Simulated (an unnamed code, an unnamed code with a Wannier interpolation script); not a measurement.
An input for the unnamed code (ZrS2 (1T monolayer)):

```yaml
crystal:
  lattice:
    - [3.6112104441, 0.0, 0.0]
    - [-1.805605222, 3.127399983, 0.0]
    - [0.0, 0.0, 28.9]
  atoms:
    - { symbol: Zr, position: [0.0, 0.0, 0.5] }
    - { symbol: S, position: [0.3333333333, 0.6666666667, 0.5497265268] }
    - { symbol: S, position: [0.6666666667, 0.3333333333, 0.4502734732] }
  periodic: [true, true, false]
kpoints:
  mp_grid: { grid: [12, 12, 1] }
hamiltonian:
  xc: lda
scf:
  occupations: { method: fixed }
  n_extra_bands: 160
output:
  wannier:
    kmesh: [12, 12, 1]
    projections: [{ species: S, l: p, shell: 3 }, { species: Zr, l: d, shell: 4 }]
    minimise: true
    write_hr: true
    seedname: w
    conv_tol: 1.0e-07
    max_iter: 4000
    disentanglement:
      window: [-11.17, 0.98]
      frozen_window: [-11.17, -2.52]
      conv_tol: 1.0e-08
```

```sh
dft run input.yaml --threads 12 --pin off --max-ram 27648MiB --backend cpu --events-out ev --progress --plain --runs-dir out
```

Q: How long will it take on 12 threads of Intel Xeon 6975P-C (Granite Rapids), shared host, and how much memory?

It took 19 s; on shared hardware allow 9.7 s to 39 s. Peak host memory was 3.3 GiB.

[Paths, hosts, dates, memory and timing lines, banners, echoed tables and standing remarks are left out of the program output.]

[Logs are printed without paths, hosts, clocks, repeated set-up lines and the standing remarks that a program may print on its own settings, such as how far it seeks lower states.]

[Runs of the session that timed out or met a known fault of the program may be left out.]

[Hosts, paths, dates, database ids (printed as entryN), source tags and the programs' standing remarks are cut or masked in the printed files.]
